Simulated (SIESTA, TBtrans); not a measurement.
**Green-function transport: 5 layers of MgO(001) between V(100) leads (relaxed at zero bias, lead layers held)**

Aim: how much does the transmission of 5 layers of MgO(001) between V(100) leads (relaxed at zero bias, lead layers held) hang on the level of theory, and what does each level cost? The current runs along the third cell vector; the first and last atoms are layers of the leads.

Main program and level: SIESTA 5.4.2 and TBtrans 5.4.2; PBE, numerical atomic orbitals (DZP), PseudoDojo norm-conserving files converted to PSML; other levels are named step by step, in the first sound run; inputs show where later runs differ.

## (1) Set-up

The cell holds 27 atoms: 17 V, 5 O and 5 Mg. Cell: a = 2.990 Å, b = 2.990 Å, c = 36.700 Å, α = 90.0°, β = 90.0°, γ = 90.0°. Regions: left electrode layer, 6 atoms (6 V); scattering region, 15 atoms (5 V, 5 O and 5 Mg); right electrode layer, 6 atoms (6 V). The structure's axis is c.

## (2) Relaxation with the leads held

Contact distances set the coupling to the leads, so they are relaxed before any transport step; the lead layers are held so that they stay copies of the electrode cell.

RELAX.fdf reads:

```
SystemLabel RELAX
NumberOfAtoms 27
NumberOfSpecies 3
%block ChemicalSpeciesLabel
  1 23 V
  2 8 O
  3 12 Mg
%endblock ChemicalSpeciesLabel
LatticeConstant 1.0 Ang
%block LatticeVectors
  2.990000 0.000000 0.000000
  0.000000 2.990000 0.000000
  0.000000 0.000000 36.700000
%endblock LatticeVectors
AtomicCoordinatesFormat Ang
%block AtomicCoordinatesAndAtomicSpecies
  0.000000 0.000000 0.747500 1
  1.495000 1.495000 2.242500 1
  0.000000 0.000000 3.737500 1
  1.495000 1.495000 5.232500 1
  0.000000 0.000000 6.727500 1
  1.495000 1.495000 8.222500 1
  0.000000 0.000000 9.717500 1
  1.495000 1.495000 11.212500 1
  1.495000 1.495000 13.362500 2
  0.000000 0.000000 13.362500 3
  0.000000 0.000000 15.482500 2
  1.495000 1.495000 15.482500 3
  1.495000 1.495000 17.602500 2
  0.000000 0.000000 17.602500 3
  0.000000 0.000000 19.722500 2
  1.495000 1.495000 19.722500 3
  1.495000 1.495000 21.842500 2
  0.000000 0.000000 21.842500 3
  1.495000 1.495000 23.992500 1
  0.000000 0.000000 25.487500 1
  1.495000 1.495000 26.982500 1
  0.000000 0.000000 28.477500 1
  1.495000 1.495000 29.972500 1
  0.000000 0.000000 31.467500 1
  1.495000 1.495000 32.962500 1
  0.000000 0.000000 34.457500 1
  1.495000 1.495000 35.952500 1
%endblock AtomicCoordinatesAndAtomicSpecies
XC.Functional GGA
XC.Authors PBE
PAO.BasisSize DZP
PAO.EnergyShift 0.01 Ry
PAO.SplitNorm 0.15
Mesh.Cutoff 200 Ry
ElectronicTemperature 1200 K
Spin non-polarized
MaxSCFIterations 100
SCF.MustConverge false
SCF.DM.Tolerance 0.001
SCF.H.Tolerance 0.01 eV
SCF.Mixer.Method Pulay
SCF.Mixer.Weight 0.1
SCF.Mixer.History 8
WriteMullikenPop 1
%block kgrid.MonkhorstPack
  4 0 0 0.0
  0 4 0 0.0
  0 0 1 0.0
%endblock kgrid.MonkhorstPack
Diag.ParallelOverK true
MD.TypeOfRun Broyden
MD.Steps 14
MD.MaxForceTol 0.1 eV/Ang
MD.MaxDispl 0.15 Ang
Geometry.Must.Converge false
WriteForces true
WriteMDXmol true
%block Geometry.Constraints
  atom [1 -- 6]
  atom [22 -- 27]
%endblock Geometry.Constraints
```

Command:

```bash
OMP_NUM_THREADS=1 mpirun -n 4 siesta RELAX.fdf > relax.out
```

What it wrote:

```text
[set-up: chosen lines alone; mixer, timer, moment and ruler lines and repeats of a warning are left out throughout]
                           *  WELCOME TO SIESTA  *
reinit: Reading from file RELAX.fdf
reinit: System Label: RELAX
Semicore shell(s) with  8 electrons included in the valence for V
Semicore shell(s) with  8 electrons included in the valence for Mg
%block PAO.Basis                 # Define Basis set
# WARNING: This information might be incomplete!
V                     5                    # Species label, number of l-shells
 n=3   0   1                         # n, l, Nzeta
   2.705
   1.000
 n=4   0   2                         # n, l, Nzeta
   7.341      5.463
   1.000      1.000
 n=3   1   1                         # n, l, Nzeta
   3.021
   1.000
 n=4   1   1                         # n, l, Nzeta
   7.341
   1.000
 n=3   2   2                         # n, l, Nzeta
   4.839      3.154
   1.000      1.000
O                     2                    # Species label, number of l-shells
 n=2   0   2                         # n, l, Nzeta
   3.532      2.299
   1.000      1.000
 n=2   1   2 P   1                   # n, l, Nzeta, Polarization, NzetaPol
   4.300      2.782
   1.000      1.000
Mg                    4                    # Species label, number of l-shells
 n=2   0   1                         # n, l, Nzeta
   2.332
   1.000
 n=3   0   2                         # n, l, Nzeta
   7.124      5.248
   1.000      1.000
 n=2   1   1                         # n, l, Nzeta
   2.593
   1.000
 n=3   1   1                         # n, l, Nzeta
   7.124
   1.000
%endblock PAO.Basis
siesta: System type = bulk
initatomlists: Number of atoms, orbitals, and projectors:     27   433   411
redata: Spin configuration                          = none
redata: Mesh Cutoff                                 =   200.0000 Ry
redata: Max. number of SCF Iter                     =      100
Total number of electrons:   301.000000
siesta: k-grid: Number of k-points = 11
  [ 1 -- 6 ]
  [ 22 -- 27 ]
                        Begin Broyden opt. move =      0
Attempting to read DM from file... Failed...
InitMesh: MESH = 30 x 30 x 320 = 288000
InitMesh: Mesh cutoff (required, used) =   200.000   210.121 Ry
[...]
iscf     Eharris(eV)        E_KS(eV)     FreeEng(eV)     dDmax    Ef(eV) dHmax(eV)
   scf:    1   -43583.704546   -44232.392135   -44232.904422  1.301269 -5.077994111.469356
   scf:    2   198147.158218    34001.375008    34000.955312 10.460789 -3.561542**********
   scf:    3   -52518.754468   -44014.233342   -44015.162487 10.358602 -5.194746118.540963
   scf:    4   -44110.353444   -44235.343599   -44236.255862  0.645008 -5.241835153.031878
   scf:    5   -44216.236447   -44419.345991   -44419.927917  0.356787 -5.236585 46.866871
   scf:    6   -44448.238876   -44454.169364   -44454.940094  0.200799 -5.350242 24.073212
   scf:    7   -44423.964807   -44451.506493   -44452.322768  0.103139 -5.375143 27.365578
   scf:    8   -43552.767153   -44149.479689   -44150.522615  0.476522 -5.620596148.343642
   scf:    9   -44503.987699   -44359.967970   -44361.015818  0.309311 -5.612186 85.951030
   scf:   10   -44366.849242   -44458.302800   -44459.148533  0.444724 -5.581470 26.342269
   scf:   11   -44377.512924   -44423.852581   -44424.641555  0.086041 -5.569642 54.932210
   scf:   12   -44443.572983   -44434.180113   -44434.984141  0.027206 -5.562783 48.622858
[... 234 or more further cycles, with the geometry moves between them ...]
   scf:   18   -44470.461085   -44470.464633   -44471.332926  0.003722 -5.567095  0.250179
   scf:   19   -44470.456825   -44470.462976   -44471.331578  0.002884 -5.565250  0.231266
   scf:   20   -44470.460373   -44470.464124   -44471.332407  0.001667 -5.566080  0.361983
   scf:   21   -44470.464978   -44470.465189   -44471.333473  0.000822 -5.565180  0.200460
   scf:   22   -44470.465213   -44470.465463   -44471.333844  0.000444 -5.564872  0.098856
   scf:   23   -44470.465216   -44470.465435   -44471.334015  0.000563 -5.563396  0.040413
   scf:   24   -44470.465421   -44470.465456   -44471.334049  0.000274 -5.562798  0.026088
   scf:   25   -44470.465175   -44470.465386   -44471.333979  0.000286 -5.562863  0.082162
   scf:   26   -44470.465529   -44470.465499   -44471.334059  0.000261 -5.562857  0.010051
   scf:   27   -44470.465484   -44470.465494   -44471.334062  0.000116 -5.562774  0.013376
   scf:   28   -44470.465484   -44470.465495   -44471.334058  0.000094 -5.562659  0.023948
   scf:   29   -44470.465470   -44470.465487   -44471.334065  0.000083 -5.562638  0.004033
SCF Convergence by DM+H criterion
max |DM_out - DM_in|         :     0.0000827748
max |H_out - H_in|      (eV) :     0.0040328829
SCF cycle converged after 29 iterations
[...]
siesta: E_KS(eV) =           -44470.4655
[...]
Max    0.052582    constrained
[...]
outcoor: Relaxed atomic coordinates (Ang):
[...]
siesta: Final energy (eV):
siesta:  Band Struct. =  -10258.684381
siesta:       Kinetic =   20260.506627
siesta:       Hartree =   13510.741181
siesta:         Edftu =       0.000000
siesta:       Eso     =       0.000000
siesta:    Ext. field =       0.000000
siesta:         Exch. =   -6532.515732
siesta:         Corr. =    -423.937826
siesta:     Bulk bias =       0.000000
siesta:   Exch.-corr. =   -6956.453559
siesta:  Ion-electron =  -50141.779643
siesta:       Ion-ion =  -21143.480093
siesta:       Ekinion =       0.000000
siesta: D3 dispersion =       0.000000
siesta:         Total =  -44470.465487
siesta:         Fermi =      -5.562638
siesta: Atomic forces (eV/Ang):
siesta:      1    0.000000    0.000000   -0.035368
siesta:      2   -0.000000   -0.000000    0.033810
siesta:      3    0.000000    0.000000   -0.067649
siesta:      4    0.000000    0.000000    0.087978
siesta:      5   -0.000000   -0.000000   -0.086783
siesta:      6    0.000000    0.000000    0.320143
siesta:      7    0.000000    0.000000   -0.049585
siesta:      8    0.000000    0.000000   -0.039232
siesta:      9   -0.000000    0.000001   -0.019190
siesta:     10    0.000000   -0.000001    0.005725
siesta:     11   -0.000000    0.000000   -0.048377
siesta:     12   -0.000000    0.000001   -0.036393
siesta:     13    0.000000    0.000000    0.001653
siesta:     14   -0.000000   -0.000001    0.001691
siesta:     15    0.000000    0.000001    0.052582
siesta:     16   -0.000000   -0.000000    0.018260
siesta:     17   -0.000000   -0.000000    0.009662
siesta:     18    0.000000   -0.000000   -0.014718
siesta:     19    0.000000   -0.000000    0.003724
siesta:     20   -0.000000    0.000000   -0.006575
siesta:     21    0.000000   -0.000000    0.009875
siesta:     22    0.000000   -0.000000   -0.067396
siesta:     23   -0.000000    0.000000   -0.139443
siesta:     24   -0.000000    0.000000    0.051919
siesta:     25   -0.000000    0.000000   -0.038129
siesta:     26    0.000000    0.000000    0.034015
siesta:     27   -0.000000   -0.000000    0.007311
siesta: ----------------------------------------
siesta:    Tot    0.000000    0.000000   -0.010488
[...]
WARNING: BASIS_ENTHALPY and BASIS_HARRIS_ENTHALPY files are deprecated. They will be removed in future releases.
[...]
Mulliken Atomic Populations:
Atom #   charge [q] valence [e]  Species
     1    -0.000318   13.000318  V
     2    -0.001467   13.001467  V
     3     0.000411   12.999589  V
     4     0.000456   12.999544  V
     5    -0.001191   13.001191  V
     6     0.008361   12.991639  V
     7    -0.021917   13.021917  V
     8     0.196861   12.803139  V
     9    -0.833022    6.833022  O
    10     0.668235    9.331765  Mg
    11    -0.908195    6.908195  O
    12     0.897218    9.102782  Mg
    13    -0.919053    6.919053  O
    14     0.906663    9.093337  Mg
    15    -0.907313    6.907313  O
    16     0.897420    9.102580  Mg
    17    -0.834921    6.834921  O
    18     0.666421    9.333579  Mg
    19     0.198488   12.801512  V
    20    -0.024247   13.024247  V
    21     0.009639   12.990361  V
    22     0.001741   12.998259  V
    23    -0.000446   13.000446  V
    24    -0.000659   13.000659  V
    25    -0.000953   13.000953  V
    26    -0.000654   13.000654  V
    27     0.002438   12.997562  V
--------------------
 Total     0.000000
[...]
Job completed
Job completed
```

Run time: 8.2 min. Hardware: 4 MPI ranks of Arm Neoverse V1, shared host; peak memory 1.1 GiB.

Relaxation path:

| step | energy less that of the first step (eV) |
| --- | --- |
| 1 | 0.0000 |
| 2 | -0.1158 |
| 3 | -0.2666 |
| 4 | -0.2949 |
| 5 | -0.3177 |
| 6 | -0.3087 |

The atoms that moved most (Å):

| atom | dx | dy | dz | length |
| --- | --- | --- | --- | --- |
| V8 | 0.000 | 0.000 | -0.098 | 0.098 |
| V19 | 0.000 | 0.000 | 0.090 | 0.090 |
| V20 | 0.000 | 0.000 | -0.084 | 0.084 |
| Mg18 | 0.000 | 0.000 | 0.070 | 0.070 |
| V7 | 0.000 | 0.000 | 0.068 | 0.068 |
| Mg10 | 0.000 | 0.000 | -0.068 | 0.068 |
| V21 | 0.000 | 0.000 | -0.037 | 0.037 |
| O9 | 0.000 | 0.000 | -0.035 | 0.035 |

The relaxed structure:

```xyz
27
Lattice="2.9900 0.0000 0.0000 0.0000 2.9900 0.0000 0.0000 0.0000 36.7000" Properties=species:S:1:pos:R:3 pbc="T T T"
V     0.0000    0.0000    0.7475
V     1.4950    1.4950    2.2425
V     0.0000    0.0000    3.7375
V     1.4950    1.4950    5.2325
V     0.0000    0.0000    6.7275
V     1.4950    1.4950    8.2225
V     0.0000    0.0000    9.7860
V     1.4950    1.4950   11.1140
O     1.4950    1.4950   13.3276
Mg    0.0000    0.0000   13.2948
O     0.0000    0.0000   15.4675
Mg    1.4950    1.4950   15.4769
O     1.4950    1.4950   17.6022
Mg    0.0000    0.0000   17.6017
O     0.0000    0.0000   19.7376
Mg    1.4950    1.4950   19.7307
O     1.4950    1.4950   21.8762
Mg    0.0000    0.0000   21.9122
V     1.4950    1.4950   24.0822
V     0.0000    0.0000   25.4037
V     1.4950    1.4950   26.9458
V     0.0000    0.0000   28.4775
V     1.4950    1.4950   29.9725
V     0.0000    0.0000   31.4675
V     1.4950    1.4950   32.9625
V     0.0000    0.0000   34.4575
V     1.4950    1.4950   35.9525
```

This step gave:

- free energy: -44471.3341 eV
- Fermi energy: -5.563 eV
- orbitals: 433
- largest force component on a free atom: 0.05258 eV/Å
- geometry steps: 7

The path lists 6 of the run's 7 geometries; the energy of the last one is missing from the table. From the first geometry to the last the energy changes by -0.319 eV.

## (3) The electrode

This step: PBE, numerical atomic orbitals (DZP), PseudoDojo norm-conserving files converted to PSML; periodic bulk run (SIESTA 5.4.2).

System of this step: principal layer of the lead. The cell holds 6 atoms: 6 V. Cell: a = 2.990 Å, b = 2.990 Å, c = 8.970 Å, α = 90.0°, β = 90.0°, γ = 90.0°. The structure's axis is c.

The half-infinite leads enter through self-energies, which come from the Hamiltonian of one bulk principal layer. This run also gives the lead's Fermi level, to which the junction is matched.

ELEC.fdf reads:

```
SystemLabel ELEC
NumberOfAtoms 6
NumberOfSpecies 3
%block ChemicalSpeciesLabel
  1 23 V
  2 8 O
  3 12 Mg
%endblock ChemicalSpeciesLabel
LatticeConstant 1.0 Ang
%block LatticeVectors
  2.990000 0.000000 0.000000
  0.000000 2.990000 0.000000
  0.000000 0.000000 8.970000
%endblock LatticeVectors
AtomicCoordinatesFormat Ang
%block AtomicCoordinatesAndAtomicSpecies
  0.000000 0.000000 0.747500 1
  1.495000 1.495000 2.242500 1
  0.000000 0.000000 3.737500 1
  1.495000 1.495000 5.232500 1
  0.000000 0.000000 6.727500 1
  1.495000 1.495000 8.222500 1
%endblock AtomicCoordinatesAndAtomicSpecies
XC.Functional GGA
XC.Authors PBE
PAO.BasisSize DZP
PAO.EnergyShift 0.01 Ry
PAO.SplitNorm 0.15
Mesh.Cutoff 300 Ry
ElectronicTemperature 300 K
Spin non-polarized
MaxSCFIterations 200
SCF.MustConverge true
SCF.DM.Tolerance 0.0001
SCF.H.Tolerance 0.001 eV
SCF.Mixer.Method Pulay
SCF.Mixer.Weight 0.05
SCF.Mixer.History 10
WriteMullikenPop 1
%block kgrid.MonkhorstPack
  10 0 0 0.0
  0 10 0 0.0
  0 0 12 0.0
%endblock kgrid.MonkhorstPack
Diag.ParallelOverK true
TS.HS.Save true
TS.DE.Save true
```

Command:

```bash
OMP_NUM_THREADS=1 mpirun -n 4 siesta ELEC.fdf > periodic.lead.out
```

What it wrote:

```text
[set-up: chosen lines alone; mixer, timer, moment and ruler lines and repeats of a warning are left out throughout]
                           *  WELCOME TO SIESTA  *
reinit: Reading from file ELEC.fdf
reinit: System Label: ELEC
Semicore shell(s) with  8 electrons included in the valence for V
Semicore shell(s) with  8 electrons included in the valence for Mg
%block PAO.Basis                 # Define Basis set
# WARNING: This information might be incomplete!
V                     5                    # Species label, number of l-shells
 n=3   0   1                         # n, l, Nzeta
   2.705
   1.000
 n=4   0   2                         # n, l, Nzeta
   7.341      5.463
   1.000      1.000
 n=3   1   1                         # n, l, Nzeta
   3.021
   1.000
 n=4   1   1                         # n, l, Nzeta
   7.341
   1.000
 n=3   2   2                         # n, l, Nzeta
   4.839      3.154
   1.000      1.000
O                     2                    # Species label, number of l-shells
 n=2   0   2                         # n, l, Nzeta
   3.532      2.299
   1.000      1.000
 n=2   1   2 P   1                   # n, l, Nzeta, Polarization, NzetaPol
   4.300      2.782
   1.000      1.000
Mg                    4                    # Species label, number of l-shells
 n=2   0   1                         # n, l, Nzeta
   2.332
   1.000
 n=3   0   2                         # n, l, Nzeta
   7.124      5.248
   1.000      1.000
 n=2   1   1                         # n, l, Nzeta
   2.593
   1.000
 n=3   1   1                         # n, l, Nzeta
   7.124
   1.000
%endblock PAO.Basis
siesta: System type = bulk
initatomlists: Number of atoms, orbitals, and projectors:      6   114   108
redata: Spin configuration                          = none
redata: Mesh Cutoff                                 =   300.0000 Ry
redata: Max. number of SCF Iter                     =      200
Total number of electrons:    78.000000
siesta: k-grid: Number of k-points = 660
Attempting to read DM from file... Failed...
InitMesh: MESH = 32 x 32 x 96 = 98304
InitMesh: Mesh cutoff (required, used) =   300.000   316.563 Ry
[...]
iscf     Eharris(eV)        E_KS(eV)     FreeEng(eV)     dDmax    Ef(eV) dHmax(eV)
   scf:    1   -11959.954222   -12036.269662   -12036.288496  1.303926 -5.269869  7.594590
   scf:    2   -12040.574528   -12038.461755   -12038.480502  0.026254 -5.426381  6.708131
   scf:    3   -12049.135493   -12046.202257   -12046.229291  0.187961 -6.685976  0.128820
   scf:    4   -12046.207005   -12046.207842   -12046.234335  0.006885 -6.641544  0.111483
   scf:    5   -12046.210424   -12046.209485   -12046.236016  0.011800 -6.669120  0.005116
   scf:    6   -12046.209677   -12046.209600   -12046.236062  0.001304 -6.667695  0.010356
   scf:    7   -12046.209608   -12046.209605   -12046.236071  0.000466 -6.670998  0.002498
   scf:    8   -12046.209602   -12046.209603   -12046.236072  0.000039 -6.671396  0.001246
   scf:    9   -12046.209603   -12046.209603   -12046.236072  0.000005 -6.671455  0.001036
mix: Pulay -- inversion failed, > SVD [rank/size] 4 / 8
   scf:   10   -12046.209603   -12046.209603   -12046.236072  0.000049 -6.671114  0.001761
   scf:   11   -12046.209603   -12046.209603   -12046.236072  0.000008 -6.671075  0.001820
   scf:   12   -12046.209600   -12046.209601   -12046.236072  0.000051 -6.671513  0.000526
SCF Convergence by DM+H criterion
max |DM_out - DM_in|         :     0.0000507764
max |H_out - H_in|      (eV) :     0.0005260529
SCF cycle converged after 12 iterations
[...]
siesta: E_KS(eV) =           -12046.2096
[...]
Max    0.000000    constrained
[...]
siesta: Final energy (eV):
siesta:  Band Struct. =   -2677.860837
siesta:       Kinetic =    4985.191040
siesta:       Hartree =    2337.886628
siesta:         Edftu =       0.000000
siesta:       Eso     =       0.000000
siesta:    Ext. field =       0.000000
siesta:         Exch. =   -1753.594513
siesta:         Corr. =    -116.062084
siesta:     Bulk bias =       0.000000
siesta:   Exch.-corr. =   -1869.656597
siesta:  Ion-electron =  -10451.710813
siesta:       Ion-ion =   -7047.919859
siesta:       Ekinion =       0.000000
siesta: D3 dispersion =       0.000000
siesta:         Total =  -12046.209601
siesta:         Fermi =      -6.671513
[...]
WARNING: BASIS_ENTHALPY and BASIS_HARRIS_ENTHALPY files are deprecated. They will be removed in future releases.
[...]
Mulliken Atomic Populations:
Atom #   charge [q] valence [e]  Species
     1    -0.000000   13.000000  V
     2     0.000000   13.000000  V
     3     0.000000   13.000000  V
     4    -0.000000   13.000000  V
     5    -0.000000   13.000000  V
     6     0.000000   13.000000  V
--------------------
 Total    -0.000000
[...]
Job completed
Job completed
```

Run time: 34 s. Hardware: 4 MPI ranks; peak memory 0.78 GiB.

Numbers from this step:

```yaml
free_energy: -12046.2361 eV
fermi_energy: -6.672 eV
orbitals: 114
largest_coupling_past_the_next_principal_layer: 0 eV
```

SIESTA lists orbital radii in bohr. The longest on the lead's atoms, 7.34 bohr, is 3.88 Å, so two such orbitals overlap up to 7.77 Å; the nearest atoms of layers two apart are 10.68 Å apart. The projectors of the pseudopotentials let the Hamiltonian reach a little farther than the overlap.

A principal layer may touch only the next one. The stored Hamiltonian has no element past the next layer.

[end of part 1 of 3]

[Logs are printed without paths, hosts, clocks, repeated set-up lines and the standing remarks that a program may print on its own settings, such as how far it seeks lower states.]

[Hosts, paths, dates, database ids (printed as entryN), source tags and the programs' standing remarks are cut or masked in the printed files.]

[The hand estimate by Mott's formula is printed only where it lies within 25 % of the full integral.]
